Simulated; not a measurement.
# Simulated STM of V monolayer on Al(100), started ferromagnetic, part 4 of 4

Aim: Tersoff-Hamann images and vacuum spectra of V monolayer on Al(100), started ferromagnetic.

Plane-wave DFT, PBE, built-in PAW (the session's first sound run).

So far, work function, upper face (eV): step 2 (relaxation) 4.39; step 3 (band densities for the images) 4.41.

In doubt: warnings of the run leave room for a lower electronic state, so energies may not be the lowest and differences between runs may mislead.

### Step 5. A changed input: basis.ecutwfc = "700 eV"

Level of this step: plane-wave DFT, PBE, built-in PAW; Tersoff-Hamann images.

Another changed input: it repeats the earlier run that gave the images with basis.ecutwfc to 700 eV; its output block differs too.

Contents of input.yaml:

```yaml
crystal:
  lattice:
    - [4.05, 0.0, 0.0]
    - [0.0, 4.05, 0.0]
    - [0.0, 0.0, 25.1]
  atoms:
    - { symbol: Al, position: [0.0, 0.0, 0.3386454183] }
    - { symbol: Al, position: [0.5, 0.5, 0.3386454183] }
    - { symbol: Al, position: [0.0, 0.5, 0.4193227092] }
    - { symbol: Al, position: [0.5, 0.0, 0.4193227092] }
    - { symbol: Al, position: [0.0, 0.0, 0.502792773] }
    - { symbol: Al, position: [0.5, 0.5, 0.502792773] }
    - { symbol: Al, position: [0.0, 0.5, 0.5879010969] }
    - { symbol: Al, position: [0.5, 0.0, 0.5879010969] }
    - { symbol: V, position: [0.0, 0.0, 0.6584680152], spin: 3.0 }
    - { symbol: V, position: [0.5, 0.5, 0.6584680152], spin: 3.0 }
magnetization:
  spin_polarized: true
kpoints:
  mp_grid: { grid: [16, 16, 1] }
hamiltonian:
  xc: pbe
scf:
  occupations: { method: fermi_dirac, width: 0.05 }
  convergence: { dr2_threshold: 1.0e-09 }
  n_extra_bands: 22
efield:
  axis: 3
  dipole_correction: true
  ramp_position: 0.97
  ramp_width: 0.06
output:
  band_densities: [{ e_range: [-0.5, 0] }, { e_range: [0, 0.5] }]
  write_potential: true
  write_density: true
  volumetric_format: npy
basis:
  ecutwfc: "700 eV"
```

Command:

```
> dft run input.yaml --threads 2 --pin off --max-ram 3072MiB --backend cpu --events-out ev --progress --plain --runs-dir out
```

Numbers of over 12 decimals in the logs are rounded to 6 here.

The program printed:

```text
[...]
Crystal: 10 atoms, lattice volume = 411.703 Å³
Basis set: ecut = 700 eV, 17341 PW (Γ)
Bands: 47, of which v1, the nominal top of the filled ones, is band 25 counted from 1 (24 counted from 0)
Symmetry: 16 space group operations
k-points: 45 of 256
[...]
Starting moments: Σ|m| = 6 μB on 2 of 10 sites
[...]
SCF iter   1: F=—  HF=-10124.200533 eV  |F-HF|=—  |Δ(HF+E_count)|=         —  Δρ=4.13e-2 (↑4.13e-2 ↓3.23e-2)  dr2=1.86e1  dr2_m=4.57e0  M=2.549 μB ∫|m|=2.728 μB  β_m=0.52  ethr=3.10e-3  p=0.000 e·Å  D=1.46e-7 V/Å  ΔV_dip=-0.00 eV  dr2_dipole=8.16e-1  V_vac-E_F(+/−)=6.71/6.71 eV  ⟨swp⟩=9.2  Hψ=23158  notcnv=0  defer=270
[...]
SCF iter  16: F=-10120.990922 eV  HF=-10120.990922 eV  |F-HF|=3.64e-12  |Δ(HF+E_count)|=  5.09e-11  Δρ=2.79e-8 (↑2.14e-8 ↓2.79e-8)  dr2=1.02e-11  dr2_m=8.56e-13  M=1.821 μB ∫|m|=1.931 μB  ethr=1.00e-12  p=-0.002 e·Å  D=-9.58e-4 V/Å  ΔV_dip=0.02 eV  dr2_dipole=1.52e-12  V_vac-E_F(+/−)=4.41/4.39 eV  ⟨swp⟩=2.0  Hψ=10963  notcnv=0
SCF 1 converged in 16 iterations: F = -10120.990922 eV  dr2 = 1.02e-11
[...]
Symmetry: 8 space group operations
[...]
SCF iter   4: F=-10120.990922 eV  HF=-10120.990922 eV  |F-HF|=1.76e-10  |Δ(HF+E_count)|=  4.24e-10  Δρ=4.52e-8 (↑4.52e-8 ↓2.72e-8)  dr2=3.47e-11  dr2_m=3.21e-12  M=1.821 μB ∫|m|=1.931 μB  ethr=1.00e-12  p=-0.002 e·Å  D=-9.57e-4 V/Å  ΔV_dip=0.02 eV  dr2_dipole=1.62e-11  V_vac-E_F(+/−)=4.41/4.39 eV  ⟨swp⟩=1.0  Hψ=8133  notcnv=0
SCF 2 converged in 4 iterations: F = -10120.990922 eV  dr2 = 3.47e-11
[...]
WARN: The input density's exchange-correlation potential varies sharply where the density is thin. Do not read a vacuum level from v_tot or v_xc, or from such a field of the output density. On a cell that repeats whose density bears no net charge and no dipole along the vacuum's axis use v_es (v_loc + v_h of the components); under efield.dipole_correction with no amplitude use v_es + v_field, which holds any external [...]
SCF converged after 16 iterations
an eigenvalue changed by more than its tolerance at an iteration that met the thresholds in force, so the SCF went on 1 time: the last check found none over its tolerance
Magnetization: 1.8213 μB (25.9107 up, 24.0893 down)
Absolute magnetization: 1.9319 μB (∫|ρ↑−ρ↓|, with the PAW one-centre terms)
[...]
Per-site moments (μB) at R_I (Å): [(0.013620, 1.181310), (0.013620, 1.181310), (0.00886392, 1.181310), (0.00886392, 1.181310), (0.00662718, 1.181310), (0.00662718, 1.181310), (-0.00928334, 1.109761), (-0.00928334, 1.109761), (0.676082, 1.109761), (0.676082, 1.109761)]
Free energy (F): -10120.990922 eV
[...]
Internal energy: -10120.918371 eV  (E = F + TS)
E sigma→0 (E₀):  -10120.954647 eV
Entropy (-TS):   -0.072551 eV (-7.255 meV/atom)
Fermi energy:    1.028853 eV
Dipole field:    D = -0.000959 V/Å  (p = -0.002181 e·Å, saw-weighted, corrected)
Work function:   Φ+ = 4.4117 eV   Φ− = 4.3877 eV
[...]
--- Band table (eV; the first three rows and the last of 90) ---
  k-point 0 ↑: bands = [... 21 lower, 0.2380, 0.5155, 0.5467, 0.5957, 0.5957, 1.5656, 1.7895, 1.7895, ... 18 higher]
  k-point 1 ↑: bands = [... 21 lower, 0.1264, 0.5401, 0.6039, 0.6231, 0.8321, 1.7665, 1.7861, 1.8060, ... 18 higher]
  k-point 2 ↑: bands = [... 21 lower, 0.1633, 0.5216, 0.6062, 0.7053, 1.5104, 1.6984, 1.7465, 1.8585, ... 18 higher]
  k-point 44 ↓: bands = [... 21 lower, -0.2416, -0.0583, -0.0583, 1.0556, 1.0556, 1.1225, 1.1225, 1.9593, ... 18 higher]
--- Band densities, each state counted as filled ---
  window                                       electrons  max residual (eV)  cut levels
  e_range: [-0.5, 0]                 2.128906 + 2.027344             3.0e-6           0
  e_range: [0, 0.5]                  1.906250 + 1.957031             2.2e-5           0
```

It took 14 min on 2 threads of Arm Neoverse N1, shared host; peak memory 2.7 GiB; 27 min of CPU time.

Numbers from this step:

```yaml
energy_at_zero_smearing: -10120.9546 eV
total_moment: 1.821 μB
dipole_along_the_normal: -0.002181 e·Å
decay_constant_at_plus_0p5_v: 1.033 Å⁻¹
step_between_the_vacuum_levels: 0.02406 eV
```

Tip height over the top atom over a1 and a2. Constant current at the density 1.375e-04 e/Å^3, sample bias -0.5 V.

Values in Å, 12 rows by 16 columns, each cell a mean:
```
3.455 3.460 3.470 3.485 3.501 3.516 3.528 3.535 3.538 3.535 3.527 3.514 3.499 3.483 3.469 3.459
3.471 3.474 3.481 3.490 3.501 3.511 3.519 3.524 3.526 3.524 3.518 3.510 3.500 3.489 3.480 3.473
3.497 3.497 3.498 3.499 3.501 3.502 3.502 3.503 3.503 3.503 3.502 3.502 3.500 3.499 3.498 3.497
3.517 3.516 3.513 3.507 3.500 3.493 3.487 3.482 3.481 3.483 3.488 3.493 3.501 3.508 3.513 3.516
3.536 3.533 3.525 3.514 3.499 3.485 3.471 3.462 3.458 3.463 3.473 3.486 3.501 3.515 3.526 3.533
3.542 3.539 3.529 3.516 3.499 3.482 3.465 3.454 3.450 3.455 3.467 3.483 3.501 3.517 3.531 3.539
3.538 3.535 3.527 3.514 3.499 3.483 3.469 3.459 3.455 3.460 3.470 3.485 3.501 3.516 3.528 3.535
3.526 3.524 3.518 3.510 3.500 3.489 3.480 3.473 3.471 3.474 3.481 3.490 3.501 3.511 3.519 3.524
3.503 3.503 3.502 3.502 3.500 3.499 3.498 3.497 3.497 3.497 3.498 3.499 3.501 3.502 3.502 3.503
3.481 3.483 3.488 3.493 3.501 3.508 3.513 3.516 3.517 3.516 3.513 3.507 3.500 3.493 3.487 3.482
3.458 3.463 3.473 3.486 3.501 3.515 3.526 3.533 3.536 3.533 3.525 3.514 3.499 3.485 3.471 3.462
3.450 3.455 3.467 3.483 3.501 3.517 3.531 3.539 3.542 3.539 3.529 3.516 3.499 3.482 3.465 3.454
```
Columns: a1 from 0 to 0.944; rows upwards: a2 from 0 to 0.944.

Tip height over the top atom over a1 and a2. Constant current at the density 1.371e-04 e/Å^3, sample bias -0.5 V, tip polarisation 0.4 along the up spin.

Values in Å, 12 rows by 16 columns, each cell a mean:
```
3.475 3.477 3.483 3.491 3.500 3.510 3.517 3.523 3.525 3.522 3.517 3.509 3.499 3.490 3.482 3.477
3.483 3.485 3.488 3.494 3.500 3.506 3.512 3.515 3.517 3.515 3.511 3.506 3.499 3.493 3.488 3.485
3.498 3.498 3.498 3.499 3.499 3.500 3.501 3.502 3.502 3.501 3.501 3.500 3.499 3.499 3.498 3.498
3.511 3.510 3.507 3.504 3.499 3.495 3.492 3.490 3.489 3.490 3.492 3.495 3.500 3.504 3.508 3.510
3.523 3.521 3.515 3.508 3.499 3.491 3.483 3.478 3.477 3.479 3.484 3.492 3.500 3.509 3.516 3.521
3.528 3.525 3.519 3.510 3.499 3.489 3.480 3.475 3.473 3.475 3.481 3.490 3.501 3.511 3.520 3.526
3.525 3.522 3.517 3.509 3.499 3.490 3.482 3.477 3.475 3.477 3.483 3.491 3.500 3.510 3.517 3.523
3.517 3.515 3.511 3.506 3.499 3.493 3.488 3.485 3.483 3.485 3.488 3.494 3.500 3.506 3.512 3.515
3.502 3.501 3.501 3.500 3.499 3.499 3.498 3.498 3.498 3.498 3.498 3.499 3.499 3.500 3.501 3.502
3.489 3.490 3.492 3.495 3.500 3.504 3.508 3.510 3.511 3.510 3.507 3.504 3.499 3.495 3.492 3.490
3.477 3.479 3.484 3.492 3.500 3.509 3.516 3.521 3.523 3.521 3.515 3.508 3.499 3.491 3.483 3.478
3.473 3.475 3.481 3.490 3.501 3.511 3.520 3.526 3.528 3.525 3.519 3.510 3.499 3.489 3.480 3.475
```
Columns: a1 from 0 to 0.944; rows upwards: a2 from 0 to 0.944.

Tip height over the top atom over a1 and a2. Constant current at the density 2.360e-04 e/Å^3, sample bias +0.5 V.

Ten even steps from '_' (3.466 Å) to '@' (3.526 Å):
```
@@@@@@##**==--..______..--==**##@@@@
@@@@%%##**++--::......::--++**##%%@@
########**++==----::----==++**######
**********++++++======++++++********
====++++++******************++++++==
::----==++**##############**++==----
....::--++**##%%@@@@@@%%##**++--::..
____..--==**##@@@@@@@@@@##**==--..__
____..::==**##@@@@@@@@@@##**==::..__
____..--==**##@@@@@@@@@@##**==--..__
....::--++**##%%@@@@@@%%##**++--::..
::----==++**##############**++==----
====++++++******************++++++==
**********++++++======++++++********
########**++==----::----==++**######
@@@@%%##**++--::......::--++**##%%@@
@@@@@@##**==--..______..--==**##@@@@
@@@@@@##**==::..______..::==**##@@@@
```
Columns: a1 from 0 to 0.944; rows upwards: a2 from 0 to 0.944.

Tip height over the top atom over a1 and a2. Constant current at the density 1.706e-04 e/Å^3, sample bias +0.5 V, tip polarisation 0.4 along the up spin.

Ten even steps from '0' (3.44 Å) to '9' (3.54 Å):
```
998765310001356789
988765321112356788
877765433333456777
666665555455556666
455556666666665555
333456777877765433
112356788988765321
001356789998765310
001346899999864310
001356789998765310
112356788988765321
333456777877765433
455556666666665555
666665555455556666
877765433333456777
988765321112356788
998765310001356789
999864310001346899
```
Columns: a1 from 0 to 0.944; rows upwards: a2 from 0 to 0.944.

```csv
quantity,this run,earlier run,difference
"work function, upper face (eV)",4.412,4.412,-1.7e-4
"work function, lower face (eV)",4.388,4.388,1.7e-4
dipole along the normal (e·Å),-0.002181,-0.002212,3.1e-5
total moment (μB),1.821,1.820,0.0012
decay constant at -0.5 V (Å⁻¹),1.190,1.190,-6.1e-4
"corrugation at -0.5 V, setpoint from 3.5 Å (Å)",0.09460,0.09452,8.5e-5
"corrugation at -0.5 V, setpoint from 3.5 Å, polarised tip (Å)",0.05624,0.05687,-6.2e-4
decay constant at +0.5 V (Å⁻¹),1.033,1.032,8.4e-4
"corrugation at +0.5 V, setpoint from 3.5 Å (Å)",0.06060,0.05688,0.0037
```

Nothing in the table moves by 0.01 in its unit (for the dipole 0.5 % and 5e-5 e·Å). The run took 20 SCF cycles against 21.

### Step 6. Results

| Quantity | Value |
| --- | --- |
| work function | 4.41 eV |
| filled states, sample bias -0.1 V, setpoint the mean density at 3.5 Å | corrugation 0.19 Å, highest over Al |
| filled states, sample bias -0.5 V, setpoint the mean density at 3.5 Å | corrugation 0.095 Å, highest over Al |
| filled states, sample bias -1 V, setpoint the mean density at 3.5 Å | corrugation 0.041 Å, highest over Al |
| empty states, sample bias +0.1 V, setpoint the mean density at 3.5 Å | corrugation 0.016 Å, highest over Al |
| empty states, sample bias +0.5 V, setpoint the mean density at 3.5 Å | corrugation 0.057 Å, highest over V |
| empty states, sample bias +1 V, setpoint the mean density at 3.5 Å | corrugation 0.097 Å, highest over V |

The bright spots lie over Al in the filled states and over Al or, by bias and height, over V in the empty states, with corrugations from 0.016 to 0.19 Å. Between 3 and 5 Å the density falls as exp(−2κz) with κ from 1.03 to 1.26 Å⁻¹, so the current drops by a factor of 7.9 to 12 per ångström. A spin-polarised tip changes the corrugation; over all biases run the largest change is from 0.19 to 0.15 Å. Windows of 0.1 eV or less hold few states of the mesh, so their images are sensitive to sampling. The Tersoff-Hamann model takes an s-wave tip and leaves out forces between tip and sample. The in-plane cell was held at the value typed in, not relaxed. The program found another magnetic order that lies lower in at least one run, so the order shown is not the ground state. The program flags that a lower electronic or magnetic state may exist in some of these runs, so differences between them are in doubt.

[Logs are printed without paths, hosts, clocks, repeated set-up lines and the standing remarks that a program may print on its own settings, such as how far it seeks lower states.]

[Hosts, paths, dates, database ids (printed as entryN), source tags and the programs' standing remarks are cut or masked in the printed files.]
